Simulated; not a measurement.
# Cu(111): dipole of the cell against applied field, fitted and tested on a withheld row

System: Cu(111), 6 Cu in the cell. Cell as run: a = 2.553, b = 2.553, c = 28.421 Å, angles 90.0, 90.0, 60.0°, 6 atoms. From the study “How Cu(111) screens a field”.

Method: plane-wave DFT, PBE, built-in PAW; screening of a field by a metal slab. The program's warnings: xc potential rough in thin density. The atoms are held at bulk positions with the tabulated experimental lattice constant.

Results; the value marked ? is withheld:

```csv
applied field (V/Å),dipole of the cell (e·Å)
-0.2,?
-0.1,-0.0424
-0.05,-0.0212
0,0.0000
0.05,0.0212
0.1,0.0424
0.2,0.0849
0.4,0.1699
```

**Question.** What dipole of the cell should the row at applied field = -0.2 V/Å hold? Fit a suitable law to the other rows.

**Law.** In a weak field the induced dipole is proportional to the field, so the points should lie on a straight line whose intercept is the permanent dipole. In symbols, p = c0 + c1 F, with dipole of the cell in e·Å.

**Fit.** Least squares on 7 rows: the means are 0.0857143 for F and 0.0364 for the value; the sums about the means are Sxx = 0.173571 and Sxy = 0.0737. So c1 = Sxy/Sxx = 0.424609 and c0 = 0.0364 − c1 × 0.0857143 = 4.9383e-6.

```csv
applied field (V/Å),computed,fit,computed − fit
-0.1,-0.0424,-0.04246,0.00006
-0.05,-0.0212,-0.02123,0.00003
0,0.0000,0.00000,0.00000
0.05,0.0212,0.02124,-0.00004
0.1,0.0424,0.04247,-0.00007
0.2,0.0849,0.08493,-0.00003
0.4,0.1699,0.16985,0.00005
```

The slope, 0.425 e Å²/V, is the response of the cell; times 14.40 eV Å it is a polarisability volume α of 6.11 Å³. Over the cell's area of 5.643 Å², 4πα/A = 13.6 Å, which in a slab model is d (1 − 1/ε).

**Prediction.** At applied field = -0.2 V/Å the law predicts -0.08492 e·Å. The computed value is -0.0849 e·Å, within one unit of its last digit of the prediction. The row lies beyond the fitted rows, so this is an extrapolation. The miss is of the size of the rounding of the printed values.

Wall times in the study that this comes from, which may hold more runs than are used here (SCF, PBE, Cu, 6 atoms, k-mesh 24×24×1, cutoff 420 eV): 8 runs, 29 to 41 s each, on 4 threads of Arm Neoverse V1, shared host.

[Logs are printed without paths, hosts, clocks, repeated set-up lines and the standing remarks that a program may print on its own settings, such as how far it seeks lower states.]

[Hosts, paths, dates, database ids (printed as entryN), source tags and the programs' standing remarks are cut or masked in the printed files.]

[Maps of the electrostatic potential energy from the program leave out the sawtooth potential of an applied field or a dipole correction, so their vacuum need not be flat; planar profiles and work functions include it.]
